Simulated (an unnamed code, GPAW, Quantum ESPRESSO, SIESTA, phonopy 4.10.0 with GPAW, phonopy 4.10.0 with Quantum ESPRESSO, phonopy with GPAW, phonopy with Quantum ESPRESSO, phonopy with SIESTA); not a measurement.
# K3SBr (Pm-3m): frozen phonons in the unit cell

Aim: the zone-centre modes of K3SBr (Pm-3m) from the forces on displaced atoms, in more than one program.

Method: DFT LDA, plane waves, GBRV ultrasoft pseudopotentials (first level), in Quantum ESPRESSO 7.5.

Most raw output is cut from this account.

The structure was built from a prototype and need not be the compound's stable phase.

## (1) Set-up

Symmetry: Pm-3m, No. 221, cubic system. Conventional cell: a = 6.118 Å, b = 6.118 Å, c = 6.118 Å, α = 90.00°, β = 90.00°, γ = 90.00°. Nearest to Br lie 12 K at 4.33 Å. S has 6 K at 3.06 Å nearest. Nearest to K lie 2 S at 3.06 Å. Farther neighbours and most contacts between anions are not listed.

## (2) A probe with smearing

A cheap run with smearing and empty bands tells whether the crystal has a gap, which sets the smearing width and the k meshes later on.

This step: DFT PBEsol, scalar-relativistic, plane waves, PAW; PAW set soft_1 (unnamed code).

File input.yaml:

```yaml
crystal:
  lattice:
    - [6.118, 0.0, 0.0]
    - [0.0, 6.118, 0.0]
    - [0.0, 0.0, 6.118]
  atoms:
    - { symbol: Br, position: [0.0, 0.0, 0.0] }
    - { symbol: S, position: [0.5, 0.5, 0.5] }
    - { symbol: K, position: [0.5, 0.5, 0.0] }
    - { symbol: K, position: [0.5, 0.0, 0.5] }
    - { symbol: K, position: [0.0, 0.5, 0.5] }
kpoints:
  mp_grid: { grid: [4, 4, 4] }
hamiltonian:
  xc: pbesol
  pseudopotentials: { kind: paw, paw: { folder: soft_1 }, xc_functional: pbe }
scf:
  occupations: { method: gaussian, width: 0.1 }
output:
  forces: true
  stress: true
  eigenvalues: true
```

Run with:

```
$ dft run input.yaml --threads 4 --pin off --max-ram 9216MiB --backend cpu --events-out ev --progress --plain --runs-dir out
```

Run time: 1.2 s. Hardware: 4 threads of Arm Neoverse V1, shared host; peak memory 0.49 GiB; 4.5 s of CPU time.

Worked out from the results:

| Property | Result |
| --- | --- |
| pressure | -1.138 GPa |
| gap on the k-mesh | 1.702 eV |
| volume per atom | 45.80 Å³ |

A gap of 1.7 eV opens on this mesh, so the crystal is taken as an insulator; the start stands at -1.1 GPa.

## (3) The level's own cell, Quantum ESPRESSO LDA

A level has its own equilibrium cell, which is sought here; levels that aren't relaxed below take the first one's cell. Plane waves with GBRV ultrasoft potentials: the basis doesn't move with the atoms and converges with the cutoff.

This step: DFT LDA, plane waves, GBRV ultrasoft pseudopotentials (Quantum ESPRESSO 7.5).

File relax.py:

```python
import os
import numpy as np
from ase.io import read, write
from ase.calculators.espresso import Espresso, EspressoProfile
from ase.constraints import FixSymmetry
from ase.optimize import BFGS
from ase.filters import FrechetCellFilter

def calculator(label):
    return Espresso(profile=EspressoProfile(command='mpirun -n 4 pw.x -nk 4', pseudo_dir=os.path.abspath('pseudo')), directory=label,
                    pseudopotentials={'Br': 'Br.upf', 'S': 'S.upf', 'K': 'K.upf'}, kpts=(4, 4, 4),
                    input_data=dict(ecutwfc=54.0, ecutrho=324.0, occupations='smearing', smearing='gaussian', degauss=0.002, conv_thr=1e-10,
                                    mixing_beta=0.7, electron_maxstep=200, tprnfor=True, tstress=True, disk_io='none'))

atoms = read('POSCAR')
atoms.set_constraint(FixSymmetry(atoms, symprec=1e-3))
atoms.calc = calculator('relax')
opt = BFGS(FrechetCellFilter(atoms), trajectory='relax.traj')
if not opt.run(fmax=0.002, steps=80):
    raise RuntimeError('relaxation not converged')
print('cell', atoms.cell.cellpar().round(4), 'volume per atom', round(atoms.get_volume() / len(atoms), 4))
```

File POSCAR:

```
Br S  K 
 1.0000000000000000
     6.1180000000000003    0.0000000000000000    0.0000000000000000
     0.0000000000000000    6.1180000000000003    0.0000000000000000
     0.0000000000000000    0.0000000000000000    6.1180000000000003
 Br  S   K  
   1   1   3
Direct
  0.0000000000000000  0.0000000000000000  0.0000000000000000
  0.4999999999999999  0.4999999999999999  0.4999999999999999
  0.4999999999999999  0.4999999999999999  0.0000000000000000
  0.4999999999999999  0.0000000000000000  0.4999999999999999
  0.0000000000000000  0.4999999999999999  0.4999999999999999
```

Run with:

```
$ python relax.py
```

Relaxation path:

```
step  energy less that of the first step (eV)  volume (Å³)
   1                                   0.0000       229.00
   2                                  -0.0120       227.95
   3                                  -0.2235       202.18
   4                                  -0.2420       190.38
   5                                  -0.2436       192.74
   6                                  -0.2434       192.61
```

```
conventional cell, symmetrised  before  after   change
                         a (Å)   6.118  5.775   -5.6 %
                         b (Å)   6.118  5.775   -5.6 %
                         c (Å)   6.118  5.775   -5.6 %
              volume (Å³/atom)   45.80  38.52  -15.9 %
```

The relaxed structure:

```cif
data_structure
_symmetry_space_group_name_H-M 'P 1'
_symmetry_Int_Tables_number 1
_cell_length_a 5.7751
_cell_length_b 5.7751
_cell_length_c 5.7751
_cell_angle_alpha 90.000
_cell_angle_beta 90.000
_cell_angle_gamma 90.000
_cell_volume 192.61
loop_
_atom_site_label
_atom_site_type_symbol
_atom_site_fract_x
_atom_site_fract_y
_atom_site_fract_z
_atom_site_occupancy
Br1 Br 0.00000 0.00000 0.00000 1
S2 S 0.50000 0.50000 0.50000 1
K3 K 0.50000 0.50000 0.00000 1
K4 K 0.50000 0.00000 0.50000 1
K5 K 0.00000 0.50000 0.50000 1
```

Worked out from the results:

```yaml
volume_per_atom: 38.52 Å³
```

The cutoff is raised for this step, since the stress converges more slowly than the forces and a low one would shrink the cell.

## (4) Displaced cells, Quantum ESPRESSO LDA (own cell)

At the zone centre all cells move alike, so single atoms of the unit cell are moved, by 0.02 Å along the few directions that symmetry leaves unlike.

File forces.py:

```python
import os
import numpy as np
from ase.io import read, write
from ase.calculators.espresso import Espresso, EspressoProfile
from glob import glob

def calculator(label):
    return Espresso(profile=EspressoProfile(command='mpirun -n 4 pw.x -nk 4', pseudo_dir=os.path.abspath('pseudo')), directory=label,
                    pseudopotentials={'Br': 'Br.upf', 'S': 'S.upf', 'K': 'K.upf'}, kpts=(4, 4, 4),
                    input_data=dict(ecutwfc=40.0, ecutrho=240.0, occupations='smearing', smearing='gaussian', degauss=0.002, conv_thr=1e-10,
                                    mixing_beta=0.7, electron_maxstep=200, tprnfor=True, tstress=False, disk_io='none'))

forces = []
for name in sorted(glob('POSCAR-*')):
    atoms = read(name, format='vasp')
    atoms.calc = calculator(name.replace('POSCAR', 'disp'))
    forces.append(atoms.get_forces())
    print(name, 'energy', round(atoms.get_potential_energy(), 6), 'eV  largest force', round(float(abs(forces[-1]).max()), 5), 'eV/A', flush=True)
np.save('forces.npy', np.array(forces))
```

File POSCAR:

```
Br S  K 
 1.0000000000000000
     5.7750851999999986    0.0000000000000000    0.0000000000000000
     0.0000000000000000    5.7750851999999986    0.0000000000000000
     0.0000000000000000    0.0000000000000000    5.7750851999999986
 Br  S   K  
   1   1   3
Direct
  0.0000000000000000  0.0000000000000000  0.0000000000000000
  0.5000000000000000  0.5000000000000000  0.5000000000000000
  0.5000000000000000  0.5000000000000000  0.0000000000000000
  0.5000000000000000  0.0000000000000000  0.5000000000000000
  0.0000000000000000  0.5000000000000000  0.5000000000000000
```

File displace.py:

```python
import phonopy
from phonopy.interface.calculator import read_crystal_structure, write_supercells_with_displacements

cell, info = read_crystal_structure('POSCAR', interface_mode='vasp')
ph = phonopy.Phonopy(cell, supercell_matrix=[1, 1, 1], primitive_matrix='P')
ph.generate_displacements(distance=0.02)
write_supercells_with_displacements('vasp', ph.supercell, ph.supercells_with_displacements)
ph.save('phonopy_disp.yaml')
print(len(ph.supercells_with_displacements), 'displaced supercells of', len(ph.supercell), 'atoms')
```

Run with:

```
$ python displace.py
$ python forces.py
```

The largest force components lie between 0.0080 and 0.089 eV/Å. The forces are taken at 40 Ry, well under the cutoff of the relaxation, so they carry a larger basis error.

## (5) Force constants by phonopy, Quantum ESPRESSO LDA (own cell)

Forces over shifts give the constants, symmetry fills in the rest, and the drift of the forces is removed so that the acoustic modes vanish at Γ.

File phonons.py:

```python
import numpy as np
import phonopy

ph = phonopy.load('phonopy_disp.yaml', produce_fc=False, is_nac=False)
f = np.load('forces.npy')
ph.forces = f - f.mean(axis=1, keepdims=True)
ph.produce_force_constants()
ph.symmetrize_force_constants()
ph.run_qpoints([[0, 0, 0]])
print('THz', np.round(ph.qpoints.frequencies[0], 3))
ph.set_irreps([0, 0, 0], degeneracy_tolerance=0.05)
ph.show_irreps()
```

Run with:

```
$ python phonons.py
```

Worked out from the results:

- highest optical zone-centre mode (no LO-TO term): 266.4 cm⁻¹
- lowest optical zone-centre mode: -58.13 cm⁻¹

No LO-TO term; unit eigenvectors of the mass-weighted matrix. Modes at Γ, with each element's share of the kinetic energy (negative means imaginary):

```
mode  frequency (cm⁻¹)  symmetry  Br %  S %  K %
   1             -58.1       T1u    51    0   49
   2             -58.1       T1u    51    0   49
   3             -58.1       T1u    51    0   49
   4             -44.5       T2u     0    0  100
   5             -44.5       T2u     0    0  100
   6             -44.5       T2u     0    0  100
   7               0.0       T1u    35   14   51
   8               0.0       T1u    35   14   51
   9               0.0       T1u    35   14   51
  10              84.0       T1u    14   37   50
  11              84.0       T1u    14   37   50
  12              84.0       T1u    14   37   50
  13             266.4       T1u     0   49   51
  14             266.4       T1u     0   49   51
  15             266.4       T1u     0   49   51
```

Displacements in mode 3 (-58.1 cm⁻¹), the largest set to 1:
```
Br1 -0.21  1.00 -0.84
S2   0.00  0.02 -0.02
K3   0.21 -0.98  0.08
K4   0.21 -0.09  0.82
K5   0.02 -0.98  0.82
```

Displacements in mode 15 (266.4 cm⁻¹), the largest set to 1:
```
Br1  0.00  0.00  0.00
S2   0.00  0.14 -1.00
K3   0.00  0.01  0.91
K4   0.00 -0.13 -0.05
K5   0.00  0.01 -0.05
```

The lowest optical mode at Γ is imaginary, 58i cm⁻¹.

## (6) The level's own cell, GPAW LDA

A level has its own equilibrium cell, which is sought here; levels that aren't relaxed below take the first one's cell. Plane waves don't move with the atoms and converge with the cutoff; the PAW setups add fixed atomic parts.

This step: DFT LDA, scalar-relativistic, plane waves, GPAW PAW setups (GPAW 26.7.0).

File relax.py:

```python
import os
import numpy as np
from ase.io import read, write
from gpaw import GPAW, PW, FermiDirac
from ase.constraints import FixSymmetry
from ase.optimize import BFGS
from ase.filters import FrechetCellFilter

def calculator(label):
    return GPAW(mode=PW(650), xc='LDA', kpts={'size': (4, 4, 4), 'gamma': True}, occupations=FermiDirac(0.01),
                convergence={'forces': 1e-4, 'density': 1e-7}, maxiter=200, txt=label + '.txt')

atoms = read('POSCAR')
atoms.set_constraint(FixSymmetry(atoms, symprec=1e-3))
atoms.calc = calculator('relax')
opt = BFGS(FrechetCellFilter(atoms), trajectory='relax.traj')
if not opt.run(fmax=0.002, steps=80):
    raise RuntimeError('relaxation not converged')
print('cell', atoms.cell.cellpar().round(4), 'volume per atom', round(atoms.get_volume() / len(atoms), 4))
```

POSCAR is that of step 4.

Run with:

```
$ mpirun -n 4 gpaw python relax.py
```

Little changed from the start: no atom moved by 0.005 Å and no cell edge by 0.1 %.

Numbers from this step:

| Item | Value |
| --- | --- |
| volume per atom | 38.54 Å³ |

Its volume is 0.1 % above that of the first level. The cutoff is raised for this step, since the stress converges more slowly than the forces and a low one would shrink the cell.

## (7) Forces on displaced atoms, GPAW LDA (own cell)

File forces.py:

```python
import os
import numpy as np
from ase.io import read, write
from gpaw import GPAW, PW, FermiDirac
from glob import glob
from ase.parallel import parprint, world

def calculator(label):
    return GPAW(mode=PW(500), xc='LDA', kpts={'size': (4, 4, 4), 'gamma': True}, occupations=FermiDirac(0.01),
                convergence={'forces': 1e-4, 'density': 1e-7}, maxiter=200, txt=label + '.txt')

forces = []
for name in sorted(glob('POSCAR-*')):
    atoms = read(name, format='vasp')
    atoms.calc = calculator(name.replace('POSCAR', 'disp'))
    forces.append(atoms.get_forces())
    parprint(name, 'energy', round(atoms.get_potential_energy(), 6), 'eV  largest force', round(float(abs(forces[-1]).max()), 5), 'eV/A', flush=True)
if world.rank == 0:
    np.save('forces.npy', np.array(forces))
```

File POSCAR:

```
Br S  K 
 1.0000000000000000
     5.7762211000000026    0.0000000000000000    0.0000000000000000
     0.0000000000000000    5.7762211000000026    0.0000000000000000
     0.0000000000000000    0.0000000000000000    5.7762211000000026
 Br  S   K  
   1   1   3
Direct
  0.0000000000000000  0.0000000000000000  0.0000000000000000
  0.5000000000000000  0.5000000000000000  0.5000000000000000
  0.5000000000000000  0.5000000000000000  0.0000000000000000
  0.5000000000000000  0.0000000000000000  0.5000000000000000
  0.0000000000000000  0.5000000000000000  0.5000000000000000
```

displace.py is that of step 4.

Run with:

```
$ python displace.py
$ mpirun -n 4 gpaw python forces.py
```

Numbers from this step:

```
net force left over, by displaced cell : 0, 4.00e-5, 4.00e-5 eV/Å
```

The largest force components lie between 0.0080 and 0.089 eV/Å.

## (8) Force constants by phonopy, GPAW LDA (own cell)

phonons.py is that of step 5.

Run with:

```
$ python phonons.py
```

Worked out from the results:

| Item | Value |
| --- | --- |
| highest optical zone-centre mode (no LO-TO term) | 265.9 cm⁻¹ |
| lowest optical zone-centre mode | -57.99 cm⁻¹ |

No LO-TO term; unit eigenvectors of the mass-weighted matrix. The modes at Γ (shares of kinetic energy by element, %) (negative means imaginary):

```
mode  frequency (cm⁻¹)  symmetry  Br %  S %  K %
   1             -58.0       T1u    51    0   48
   2             -58.0       T1u    52    0   48
   3             -58.0       T1u    52    0   48
   4             -43.8       T2u     0    0  100
   5             -43.8       T2u     0    0  100
   6             -43.8       T2u     0    0  100
   7               0.0       T1u    35   14   51
   8               0.0       T1u    35   14   51
   9               0.0       T1u    35   14   51
  10              84.4       T1u    14   37   50
  11              84.4       T1u    14   37   50
  12              84.4       T1u    14   37   50
  13             265.9       T1u     0   49   51
  14             265.9       T1u     0   49   51
  15             265.9       T1u     0   49   51
```

The highest optical mode goes from 266.4 cm⁻¹ in the first level to 265.9 cm⁻¹, in a cell 0.1 % larger.

## (9) The two compared: Quantum ESPRESSO LDA GBRV ultrasoft 40 (own cell) and GPAW LDA 500 (own cell)

Modes are matched by rank at each shared wavevector, so modes of unlike symmetry can be paired where their order differs.

Numbers from this step:

```yaml
root_mean_square_difference: 0.46 cm⁻¹
largest_difference: 0.65 cm⁻¹
```

Mode numbers are those of the first run; the acoustic modes at Γ are left out. Frequencies side by side, by row:

```
q (reciprocal lattice)  mode  Quantum ESPRESSO LDA GBRV ultrasoft 40 (own cell) (cm⁻¹)  GPAW LDA 500 (own cell) (cm⁻¹)
                 0 0 0     1                                                    -58.13                          -57.99
                 0 0 0     2                                                    -58.13                          -57.99
                 0 0 0     3                                                    -58.13                          -57.99
                 0 0 0     4                                                    -44.48                          -43.83
                 0 0 0     5                                                    -44.48                          -43.83
                 0 0 0     6                                                    -44.48                          -43.83
                 0 0 0    10                                                     83.95                           84.38
                 0 0 0    11                                                     83.95                           84.38
                 0 0 0    12                                                     83.95                           84.38
                 0 0 0    13                                                     266.4                           265.9
                 0 0 0    14                                                     266.4                           265.9
                 0 0 0    15                                                     266.4                           265.9
```

The largest difference on the solved modes is 0.65 cm⁻¹, 0.24 % of the first level's highest frequency.

## (10) The level's own cell, SIESTA PBEsol DZP

A level has its own equilibrium cell, which is sought here; levels that aren't relaxed below take the first one's cell. Strictly confined atomic orbitals (DZP) keep the basis small; forces then carry an error of the basis and a ripple from the real-space grid.

This step: DFT PBEsol, numerical atomic orbitals (DZP), PseudoDojo norm-conserving pseudopotentials converted to PSML (SIESTA 5.4.2).

File relax.py:

```python
import os
import numpy as np
from ase.io import read, write
from ase.units import Rydberg
from ase.calculators.siesta import Siesta
from ase.calculators.siesta.parameters import Species
from ase.constraints import FixSymmetry
from ase.optimize import BFGS
from ase.filters import FrechetCellFilter

def calculator(label):
    return Siesta(label='siesta', directory=label, command='mpirun -n 4 siesta < PREFIX.fdf > PREFIX.out', xc='PBEsol', basis_set='DZP',
                  energy_shift=0.005 * Rydberg, mesh_cutoff=800 * Rydberg, spin='non-polarized', pseudo_path=os.path.abspath('pseudo'), symlink_pseudos=True,
                  species=[Species(symbol=e, basis_set='DZP', pseudopotential=e + '.psml') for e in ['Br', 'S', 'K']],
                  fdf_arguments={'kgrid.MonkhorstPack': ['4 0 0 0.0', '0 4 0 0.0', '0 0 4 0.0'], 'SCF.DM.Tolerance': 1e-6, 'MaxSCFIterations': 200, 'SCF.MustConverge': True,
                                 'ElectronicTemperature': '0.01 eV', 'SCF.Mixer.Weight': 0.2, 'SCF.Mixer.History': 8, 'Diag.ParallelOverK': True,
                                 'Grid.CellSampling': ['0.5 0.5 0.0', '0.5 0.0 0.5', '0.0 0.5 0.5']})

atoms = read('POSCAR')
atoms.set_constraint(FixSymmetry(atoms, symprec=1e-3))
atoms.calc = calculator('relax')
opt = BFGS(FrechetCellFilter(atoms), trajectory='relax.traj')
if not opt.run(fmax=0.002, steps=80):
    raise RuntimeError('relaxation not converged')
print('cell', atoms.cell.cellpar().round(4), 'volume per atom', round(atoms.get_volume() / len(atoms), 4))
```

File POSCAR:

```
Br S  K 
 1.0000000000000000
     5.7750851999999986    0.0000000000000000    0.0000000000000000
     0.0000000000000000    5.7750851999999986    0.0000000000000000
     0.0000000000000000    0.0000000000000000    5.7750851999999986
 Br  S   K  
   1   1   3
Direct
  0.0000000000000000  0.0000000000000000  0.0000000000000000
  0.5000000000000000  0.5000000000000000  0.5000000000000000
  0.5000000000000000  0.5000000000000000  0.0000000000000000
  0.5000000000000000  0.0000000000000000  0.5000000000000000
  0.0000000000000000  0.5000000000000000  0.5000000000000000
```

Run with:

```
$ python relax.py
```

Relaxation path:

```
step  energy less that of the first step (eV)  volume (Å³)
   1                                   0.0000       192.61
   2                                  -0.0081       193.33
   3                                  -0.1047       210.59
   4                                  -0.1060       212.82
   5                                  -0.1060       213.13
```

```
conventional cell, symmetrised  before  after   change
                         a (Å)   5.775  5.973   +3.4 %
                         b (Å)   5.775  5.973   +3.4 %
                         c (Å)   5.775  5.973   +3.4 %
              volume (Å³/atom)   38.52  42.63  +10.7 %
```

Final coordinates:

```cif
data_structure
_symmetry_space_group_name_H-M 'P 1'
_symmetry_Int_Tables_number 1
_cell_length_a 5.9734
_cell_length_b 5.9734
_cell_length_c 5.9734
_cell_angle_alpha 90.000
_cell_angle_beta 90.000
_cell_angle_gamma 90.000
_cell_volume 213.14
loop_
_atom_site_label
_atom_site_type_symbol
_atom_site_fract_x
_atom_site_fract_y
_atom_site_fract_z
_atom_site_occupancy
Br1 Br 0.00000 0.00000 0.00000 1
S2 S 0.50000 0.50000 0.50000 1
K3 K 0.50000 0.50000 0.00000 1
K4 K 0.50000 0.00000 0.50000 1
K5 K 0.00000 0.50000 0.50000 1
```

Numbers from this step:

```yaml
volume_per_atom: 42.63 Å³
```

Its volume is 10.7 % above that of the first level.

(Part 1 of 2 ends here.)

[Host names and launcher messages were left out of these logs when they were recorded.]

[Logs are printed without paths, hosts, clocks, repeated set-up lines and the standing remarks that a program may print on its own settings, such as how far it seeks lower states.]

[Hosts, paths, dates, database ids (printed as entryN), source tags and the programs' standing remarks are cut or masked in the printed files.]
